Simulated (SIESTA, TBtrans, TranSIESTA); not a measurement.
## Pd(111) with the stacking steps - + - + -: electron transport

Which level of theory is enough for the transmission of Pd(111) with the stacking steps - + - + -? The current runs along the third cell vector; the first and last atoms are layers of the leads.

Main program and level: SIESTA 5.4.2, TranSIESTA 5.4.2 and TBtrans 5.4.2; PBE, numerical atomic orbitals (DZP), PseudoDojo norm-conserving files converted to PSML; other levels are named step by step, in the first sound run; inputs show where later runs differ.

In doubt: a PseudoDojo file used here is known to give poor structures and forces, which bears on pressures, cells, forces and phonons.

## (1) Starting point

The cell holds 18 atoms: 18 Pd. Cell: a = 2.786 Å, b = 2.786 Å, c = 40.946 Å, α = 90.0°, β = 90.0°, γ = 60.0°. Regions: left electrode layer, 3 atoms (3 Pd); scattering region, 12 atoms (12 Pd); right electrode layer, 3 atoms (3 Pd). The structure's axis is c.

Coordinates:

```cif
data_structure
_symmetry_space_group_name_H-M 'P 1'
_symmetry_Int_Tables_number 1
_cell_length_a 2.7860
_cell_length_b 2.7860
_cell_length_c 40.9457
_cell_angle_alpha 90.000
_cell_angle_beta 90.000
_cell_angle_gamma 60.000
_cell_volume 275.23
loop_
_atom_site_label
_atom_site_type_symbol
_atom_site_fract_x
_atom_site_fract_y
_atom_site_fract_z
_atom_site_occupancy
Pd1 Pd 0.00000 0.00000 0.02778 1
Pd2 Pd 0.33333 0.33333 0.08333 1
Pd3 Pd 0.66667 0.66667 0.13889 1
Pd4 Pd 0.00000 0.00000 0.19444 1
Pd5 Pd 0.33333 0.33333 0.25000 1
Pd6 Pd 0.66667 0.66667 0.30556 1
Pd7 Pd 0.33333 0.33333 0.36111 1
Pd8 Pd 0.66667 0.66667 0.41667 1
Pd9 Pd 0.33333 0.33333 0.47222 1
Pd10 Pd 0.66667 0.66667 0.52778 1
Pd11 Pd 0.33333 0.33333 0.58333 1
Pd12 Pd 0.66667 0.66667 0.63889 1
Pd13 Pd 0.00000 0.00000 0.69444 1
Pd14 Pd 0.33333 0.33333 0.75000 1
Pd15 Pd 0.66667 0.66667 0.80556 1
Pd16 Pd 0.00000 0.00000 0.86111 1
Pd17 Pd 0.33333 0.33333 0.91667 1
Pd18 Pd 0.66667 0.66667 0.97222 1
```

## (2) The electrode

First the electrode alone: a periodic run of one principal layer, saved for the self-energies. Its Fermi level is the reference for all that follows.

File ELEC.fdf:

```
SystemLabel ELEC
NumberOfAtoms 3
NumberOfSpecies 1
%block ChemicalSpeciesLabel
  1 46 Pd
%endblock ChemicalSpeciesLabel
LatticeConstant 1.0 Ang
%block LatticeVectors
  2.786001 0.000000 0.000000
  1.393000 2.412747 0.000000
  0.000000 0.000000 6.824280
%endblock LatticeVectors
AtomicCoordinatesFormat Ang
%block AtomicCoordinatesAndAtomicSpecies
  0.000000 0.000000 1.137380 1
  1.393000 0.804249 3.412140 1
  2.786001 1.608498 5.686900 1
%endblock AtomicCoordinatesAndAtomicSpecies
XC.Functional GGA
XC.Authors PBE
PAO.BasisSize DZP
PAO.EnergyShift 0.01 Ry
PAO.SplitNorm 0.15
Mesh.Cutoff 300 Ry
ElectronicTemperature 300 K
Spin non-polarized
MaxSCFIterations 200
SCF.MustConverge true
SCF.DM.Tolerance 0.0001
SCF.H.Tolerance 0.001 eV
SCF.Mixer.Method Pulay
SCF.Mixer.Weight 0.05
SCF.Mixer.History 10
WriteMullikenPop 1
%block kgrid.MonkhorstPack
  10 0 0 0.0
  0 10 0 0.0
  0 0 14 0.0
%endblock kgrid.MonkhorstPack
Diag.ParallelOverK true
TS.HS.Save true
TS.DE.Save true
```

The run is started by

```sh
$ OMP_NUM_THREADS=1 mpirun -n 4 siesta ELEC.fdf > dzp.lead.out
```

The log of the run:

```text
[set-up: chosen lines alone; mixer, timer, moment and ruler lines and repeats of a warning are left out throughout]
                           *  WELCOME TO SIESTA  *
reinit: Reading from file ELEC.fdf
reinit: System Label: ELEC
Semicore shell(s) with  8 electrons included in the valence for Pd
%block PAO.Basis                 # Define Basis set
# WARNING: This information might be incomplete!
Pd                    5                    # Species label, number of l-shells
 n=4   0   1                         # n, l, Nzeta
   2.568
   1.000
 n=5   0   2                         # n, l, Nzeta
   7.504      5.540
   1.000      1.000
 n=4   1   1                         # n, l, Nzeta
   2.914
   1.000
 n=5   1   1                         # n, l, Nzeta
   7.504
   1.000
 n=4   2   2                         # n, l, Nzeta
   4.908      3.224
   1.000      1.000
%endblock PAO.Basis
siesta: System type = bulk
initatomlists: Number of atoms, orbitals, and projectors:      3    57    54
redata: Spin configuration                          = none
redata: Mesh Cutoff                                 =   300.0000 Ry
redata: Max. number of SCF Iter                     =      200
Total number of electrons:    54.000000
siesta: k-grid: Number of k-points = 760
Attempting to read DM from file... Failed...
InitMesh: MESH = 30 x 30 x 72 = 64800
InitMesh: Mesh cutoff (required, used) =   300.000   307.647 Ry
[...]
iscf     Eharris(eV)        E_KS(eV)     FreeEng(eV)     dDmax    Ef(eV) dHmax(eV)
   scf:    1   -11043.822551   -11057.006564   -11057.020491  0.466799 -4.830338  2.651749
   scf:    2   -11057.279041   -11057.145696   -11057.159719  0.017934 -4.917323  2.316602
   scf:    3   -11057.750718   -11057.587485   -11057.602744  0.120568 -5.520230  0.020964
   scf:    4   -11057.587573   -11057.587562   -11057.602914  0.002097 -5.517537  0.024881
   scf:    5   -11057.587169   -11057.587368   -11057.602999  0.001502 -5.534714  0.002338
   scf:    6   -11057.587329   -11057.587354   -11057.602987  0.000699 -5.532113  0.014053
   scf:    7   -11057.587351   -11057.587355   -11057.603001  0.000566 -5.535559  0.002751
   scf:    8   -11057.587356   -11057.587356   -11057.602999  0.000130 -5.534805  0.005390
   scf:    9   -11057.587353   -11057.587355   -11057.603001  0.000260 -5.536613  0.000111
mix: Pulay -- inversion failed, > SVD [rank/size] 4 / 8
   scf:   10   -11057.587355   -11057.587355   -11057.603001  0.000006 -5.536642  0.000002
SCF Convergence by DM+H criterion
max |DM_out - DM_in|         :     0.0000058419
max |H_out - H_in|      (eV) :     0.0000022535
SCF cycle converged after 10 iterations
[...]
siesta: E_KS(eV) =           -11057.5874
[...]
Max    0.000001    constrained
[...]
siesta: Final energy (eV):
siesta:  Band Struct. =   -1772.192096
siesta:       Kinetic =    3703.167175
siesta:       Hartree =    2155.669527
siesta:         Edftu =       0.000000
siesta:       Eso     =       0.000000
siesta:    Ext. field =       0.000000
siesta:         Exch. =   -1627.857850
siesta:         Corr. =     -97.881818
siesta:     Bulk bias =       0.000000
siesta:   Exch.-corr. =   -1725.739668
siesta:  Ion-electron =   -8359.874570
siesta:       Ion-ion =   -6830.809819
siesta:       Ekinion =       0.000000
siesta: D3 dispersion =       0.000000
siesta:         Total =  -11057.587355
siesta:         Fermi =      -5.536642
[...]
WARNING: BASIS_ENTHALPY and BASIS_HARRIS_ENTHALPY files are deprecated. They will be removed in future releases.
[...]
Mulliken Atomic Populations:
Atom #   charge [q] valence [e]  Species
     1    -0.000000   18.000000  Pd
     2     0.000000   18.000000  Pd
     3     0.000000   18.000000  Pd
--------------------
 Total    -0.000000
[...]
Job completed
Job completed
```

Elapsed: 9.6 s, on 4 MPI ranks of Arm Neoverse V2, shared host; peak memory 0.68 GiB.

This step gave:

- free energy: -11057.6030 eV
- Fermi energy: -5.537 eV
- orbitals: 57
- largest coupling past the next principal layer: 0 eV

SIESTA lists orbital radii in bohr. The longest on the lead's atoms, 7.50 bohr, is 3.97 Å, so two such orbitals overlap up to 7.94 Å; the nearest atoms of layers two apart are 9.24 Å apart. The projectors of the pseudopotentials let the Hamiltonian reach a little farther than the overlap.

The open system couples each principal layer to its neighbours alone. The stored Hamiltonian has no element past the next layer.

## (3) The junction at zero bias, case PBE, DZP

This step: PBE, numerical atomic orbitals (DZP), PseudoDojo norm-conserving files converted to PSML; open system by non-equilibrium Green functions (TranSIESTA 5.4.2).

The scattering region is made self-consistent with the leads attached; the density comes from a contour in the complex plane, and the charge is free to flow in or out.

File DEV.fdf:

```
SystemLabel DEV
NumberOfAtoms 18
NumberOfSpecies 1
%block ChemicalSpeciesLabel
  1 46 Pd
%endblock ChemicalSpeciesLabel
LatticeConstant 1.0 Ang
%block LatticeVectors
  2.786001 0.000000 0.000000
  1.393000 2.412747 0.000000
  0.000000 0.000000 40.945681
%endblock LatticeVectors
AtomicCoordinatesFormat Ang
%block AtomicCoordinatesAndAtomicSpecies
  0.000000 0.000000 1.137380 1
  1.393000 0.804249 3.412140 1
  2.786001 1.608498 5.686900 1
  0.000000 0.000000 7.961660 1
  1.393000 0.804249 10.236420 1
  2.786001 1.608498 12.511180 1
  1.393000 0.804249 14.785940 1
  2.786001 1.608498 17.060700 1
  1.393000 0.804249 19.335461 1
  2.786001 1.608498 21.610221 1
  1.393000 0.804249 23.884981 1
  2.786001 1.608498 26.159741 1
  0.000000 0.000000 28.434501 1
  1.393000 0.804249 30.709261 1
  2.786001 1.608498 32.984021 1
  0.000000 0.000000 35.258781 1
  1.393000 0.804249 37.533541 1
  2.786001 1.608498 39.808301 1
%endblock AtomicCoordinatesAndAtomicSpecies
XC.Functional GGA
XC.Authors PBE
PAO.BasisSize DZP
PAO.EnergyShift 0.01 Ry
PAO.SplitNorm 0.15
Mesh.Cutoff 300 Ry
ElectronicTemperature 300 K
Spin non-polarized
MaxSCFIterations 200
SCF.MustConverge true
SCF.DM.Tolerance 0.002
SCF.H.Tolerance 0.03 eV
TS.SCF.DM.Tolerance 0.0001
TS.SCF.H.Tolerance 2.205e-04 Ry
SCF.Mixer.Method Pulay
SCF.Mixer.Weight 0.05
SCF.Mixer.History 10
WriteMullikenPop 1
%block kgrid.MonkhorstPack
  10 0 0 0.0
  0 10 0 0.0
  0 0 2 0.0
%endblock kgrid.MonkhorstPack
%block TS.Elecs
  Left
  Right
%endblock TS.Elecs
%block TS.Elec.Left
  HS ELEC.TSHS
  DM-init bulk
  chemical-potential Left
  semi-inf-direction -A3
  electrode-position 1
  bulk true
  Eta 0.0001 eV
  Out-of-core true
  tbt.Out-of-core false
%endblock TS.Elec.Left
%block TS.Elec.Right
  HS ELEC.TSHS
  DM-init bulk
  chemical-potential Right
  semi-inf-direction +A3
  electrode-position end -1
  bulk true
  Eta 0.0001 eV
  Out-of-core true
  tbt.Out-of-core false
%endblock TS.Elec.Right
%block TS.ChemPots
  Left
  Right
%endblock TS.ChemPots
%block TS.ChemPot.Left
  mu V/2
  contour.eq
    begin
      C-Left
      T-Left
    end
%endblock TS.ChemPot.Left
%block TS.Contour.C-Left
  part circle
  from -110.0 eV + V/2 to -10 kT + V/2
  points 40
  method g-legendre
%endblock TS.Contour.C-Left
%block TS.Contour.T-Left
  part tail
  from prev to inf
  points 10
  method g-fermi
%endblock TS.Contour.T-Left
%block TS.ChemPot.Right
  mu -V/2
  contour.eq
    begin
      C-Right
      T-Right
    end
%endblock TS.ChemPot.Right
%block TS.Contour.C-Right
  part circle
  from -110.0 eV - V/2 to -10 kT - V/2
  points 40
  method g-legendre
%endblock TS.Contour.C-Right
%block TS.Contour.T-Right
  part tail
  from prev to inf
  points 10
  method g-fermi
%endblock TS.Contour.T-Right
TS.Elecs.Neglect.Principal true
TS.Contours.Eq.Pole 2.5 eV
%block TS.Contours.nEq
  neq
%endblock TS.Contours.nEq
%block TS.Contour.nEq.neq
  part line
  from -|V|/2 - 5 kT to |V|/2 + 5 kT
  delta 0.02 eV
  method mid-rule
%endblock TS.Contour.nEq.neq
Diag.ParallelOverK true
SaveElectrostaticPotential true
DM.UseSaveDM true
SolutionMethod transiesta
TS.Voltage 0 eV
TS.SCF.dQ.Converge false
TS.Contours.nEq.Eta 0.005 eV
```

The run is started by

```sh
$ OMP_NUM_THREADS=1 mpirun -n 4 siesta DEV.fdf > dzp.scf0.out
```

The log of the run:

```text
[set-up: chosen lines alone; mixer, timer, moment and ruler lines and repeats of a warning are left out throughout]
                           *  WELCOME TO SIESTA  *
reinit: Reading from file DEV.fdf
reinit: System Label: DEV
Semicore shell(s) with  8 electrons included in the valence for Pd
# WARNING: This information might be incomplete!
siesta: System type = bulk
initatomlists: Number of atoms, orbitals, and projectors:     18   342   324
redata: Spin configuration                          = none
redata: Mesh Cutoff                                 =   300.0000 Ry
redata: Max. number of SCF Iter                     =      200
Total number of electrons:   324.000000
siesta: k-grid: Number of k-points = 116
Electrode: Left has very few k-points in the semi-infinite direction, at least 20 is recommended.
ts: Voltage                                         =    0.0000 Volts
ts: Electronic temperature                          =  300.000000 K
ts: Solution method                                 =    BTD
ts:           >> Electrodes <<
ts: >> Left
ts:   Semi-infinite direction for electrode         = negative wrt. E3
ts:   Chemical shift                                =    0.000000 eV
ts:   Electronic temperature                        =  300.000000 K
ts:   Bulk H, S in electrode region                 =    T
ts: >> Right
ts:   Semi-infinite direction for electrode         = positive wrt. E3
ts:   Chemical shift                                =    0.000000 eV
ts:   Electronic temperature                        =  300.000000 K
ts:   Bulk H, S in electrode region                 =    T
ts:            >> Residual contour <<
ts:    Number of poles                              =   16
ts:          >> Equilibrium contour <<
 Left principal cell is perfect!
 Right principal cell is perfect!
Attempting to read DM, EDM from TSDE file... Failed...
Attempting to read DM from file... Failed...
transiesta: Initialization run using siesta
InitMesh: MESH = 30 x 30 x 432 = 388800
InitMesh: Mesh cutoff (required, used) =   300.000   307.647 Ry
[...]
iscf     Eharris(eV)        E_KS(eV)     FreeEng(eV)     dDmax    Ef(eV) dHmax(eV)
   scf:    1   -66252.061937   -66338.323364   -66338.417871  0.466743 -4.841341 36.004190
   scf:    2   -57231.030872   -63371.848837   -63371.882478  0.376834 -3.785592**********
   scf:    3   -67092.039544   -66255.689500   -66255.790352  0.313427 -4.889149191.396872
   scf:    4   -66259.143207   -66259.507342   -66259.604923  0.027324 -4.856225181.661855
   scf:    5   -66274.201086   -66335.307867   -66335.402541  0.065737 -5.012353 48.349303
   scf:    6   -64154.440631   -65569.487954   -65569.554895  0.214877 -5.749793554.677601
   scf:    7   -65965.764095   -65777.627595   -65777.707166  0.036265 -5.742842471.722259
   scf:    8   -66295.926122   -66062.460363   -66062.551961  0.039034 -5.765180336.463208
   scf:    9   -66414.806450   -66273.614663   -66273.709334  0.049199 -5.844841170.637454
   scf:   10   -66299.522286   -66286.926087   -66287.021325  0.005048 -5.830004153.541948
   scf:   11   -66346.951091   -66320.480197   -66320.577394  0.010514 -5.815563100.058161
   scf:   12   -66342.180547   -66345.163303   -66345.263852  0.021192 -5.790573  6.025195
[... 45 further cycles ...]
ts-scf:   30   -73953.106576   -73953.125431   -73953.125431  0.000953 -5.829886  0.037986
ts-q:         D        E1        C1        E2        C2         dQ
ts-q:   215.574    53.576     0.425    53.576     0.425  0.326E-03
ts-scf:   31   -73953.124283   -73953.124849   -73953.124849  0.000333 -5.829886  0.034627
ts-q:   215.574    53.576     0.425    53.576     0.425  0.233E-03
ts-scf:   32   -73953.095138   -73953.110008   -73953.110008  0.000697 -5.829886  0.028686
ts-q:   215.574    53.576     0.425    53.576     0.425 -0.397E-03
ts-scf:   33   -73952.934705   -73953.022450   -73953.022450  0.001497 -5.829886  0.035143
ts-q:   215.574    53.576     0.425    53.576     0.425  0.224E-03
ts-scf:   34   -73953.020707   -73953.021493   -73953.021493  0.001458 -5.829886  0.015372
ts-q:   215.575    53.576     0.425    53.576     0.425  0.472E-03
ts-scf:   35   -73953.069428   -73953.045426   -73953.045426  0.001249 -5.829886  0.007382
ts-q:   215.575    53.576     0.425    53.576     0.425  0.401E-03
ts-scf:   36   -73953.039639   -73953.042544   -73953.042544  0.000659 -5.829886  0.006381
ts-q:   215.575    53.576     0.425    53.576     0.424  0.608E-03
ts-scf:   37   -73953.058288   -73953.050385   -73953.050385  0.000465 -5.829886  0.004476
ts-q:   215.575    53.576     0.425    53.576     0.425  0.506E-03
ts-scf:   38   -73953.049657   -73953.050036   -73953.050036  0.000145 -5.829886  0.002270
ts-q:   215.575    53.576     0.425    53.576     0.424  0.497E-03
ts-scf:   39   -73953.036936   -73953.043488   -73953.043488  0.000335 -5.829886  0.004226
ts-q:   215.575    53.576     0.425    53.576     0.424  0.561E-03
ts-scf:   40   -73953.043356   -73953.043412   -73953.043412  0.000301 -5.829886  0.002495
ts-q:   215.575    53.576     0.425    53.576     0.424  0.589E-03
ts-scf:   41   -73953.044745   -73953.044075   -73953.044075  0.000029 -5.829886  0.002634
SCF Convergence by DM+H criterion
max |DM_out - DM_in|         :     0.0000287256
max |H_out - H_in|      (eV) :     0.0026344711
     Q(TS) - Q(dev)          :     0.0005892650
SCF cycle converged after 41 iterations
[...]
siesta: E_KS(eV) =           -66345.3075
[...]
Max    0.087548    constrained
[...]
Max    0.087548    constrained
[...]
transiesta: Charge distribution, target =    324.00000
Total charge                  [Q]  :    324.00059
Device                        [D]  :    215.57524
Left                          [E1] :    53.57590
Left                 / device [C1] :     0.42504
Right                         [E2] :    53.57590
Right                / device [C2] :     0.42442
Other                         [O]  :      0.42410
Excess charge                [dQ]  :  5.89265E-04
[...]
siesta: Final energy (eV):
siesta:  Band Struct. =  -10726.416906
siesta:       Kinetic =   22221.530502
siesta:       Hartree =   12841.299867
siesta:         Edftu =       0.000000
siesta:       Eso     =       0.000000
siesta:    Ext. field =       0.000000
siesta:         Exch. =   -9767.428344
siesta:         Corr. =    -587.298822
siesta:     Bulk bias =       0.000000
siesta:   Exch.-corr. =  -10354.727166
siesta:  Ion-electron =  -50069.196854
siesta:       Ion-ion =  -40984.213884
siesta:       Ekinion =       0.000000
siesta: D3 dispersion =       0.000000
siesta:         Total =  -66345.307536
ts:         E-dN  =       0.000000
ts:     Band Stru =   -7160.042625
ts:       Kinetic =   14818.752167
ts:      Ion-elec =  -50274.155059
ts:         Total =  -73953.044075
siesta:         Fermi =      -5.829886
siesta: Atomic forces (eV/Ang):
siesta:      1   -0.000000    0.000000   -0.000285
siesta:      2    0.000001   -0.000001   -0.017339
siesta:      3   -0.000015   -0.000008    0.035031
siesta:      4   -0.000006   -0.000003   -0.021288
siesta:      5   -0.000006   -0.000004   -0.087548
siesta:      6    0.000050    0.000029   -0.083088
siesta:      7   -0.000075   -0.000043   -0.014777
siesta:      8    0.000089    0.000051   -0.002800
siesta:      9   -0.000089   -0.000051    0.002766
siesta:     10    0.000076    0.000043    0.014838
siesta:     11   -0.000050   -0.000029    0.082955
siesta:     12    0.000006    0.000004    0.086742
siesta:     13    0.000010    0.000006   -0.010557
siesta:     14    0.000002    0.000000   -0.004050
siesta:     15    0.000004    0.000003    0.018157
siesta:     16    0.000004    0.000002   -0.010548
siesta:     17    0.000002    0.000000    0.011555
siesta:     18   -0.000001    0.000000    0.000235
siesta: ----------------------------------------
siesta:    Tot    0.000001   -0.000000   -0.000001
[...]
WARNING: BASIS_ENTHALPY and BASIS_HARRIS_ENTHALPY files are deprecated. They will be removed in future releases.
[...]
Mulliken Atomic Populations:
Atom #   charge [q] valence [e]  Species
     1     0.000001   17.999999  Pd
     2     0.000007   17.999993  Pd
     3    -0.000476   18.000476  Pd
     4     0.000407   17.999593  Pd
     5     0.000878   17.999122  Pd
     6     0.000765   17.999235  Pd
     7    -0.001343   18.001343  Pd
     8    -0.000486   18.000486  Pd
     9    -0.000488   18.000488  Pd
    10    -0.001346   18.001346  Pd
    11     0.000770   17.999230  Pd
    12     0.000884   17.999116  Pd
    13    -0.000523   18.000523  Pd
    14     0.000414   17.999586  Pd
    15     0.000102   17.999898  Pd
    16    -0.000099   18.000099  Pd
    17    -0.000058   18.000058  Pd
    18     0.000000   18.000000  Pd
--------------------
 Total    -0.000589
[...]
Job completed
Job completed
```

Elapsed: 7.7 min, on 4 MPI ranks; peak memory 1.1 GiB.

Numbers from this step:

```yaml
orbitals: 342
excess_charge_of_the_open_region: 5.89e-4 e
```

The open region is not held to a fixed charge; it ends 5.9e-4 electron over neutrality, which is small.

[end of part 1 of 3]

[Logs are printed without paths, hosts, clocks, repeated set-up lines and the standing remarks that a program may print on its own settings, such as how far it seeks lower states.]

[Hosts, paths, dates, database ids (printed as entryN), source tags and the programs' standing remarks are cut or masked in the printed files.]

[The hand estimate by Mott's formula is printed only where it lies within 25 % of the full integral.]
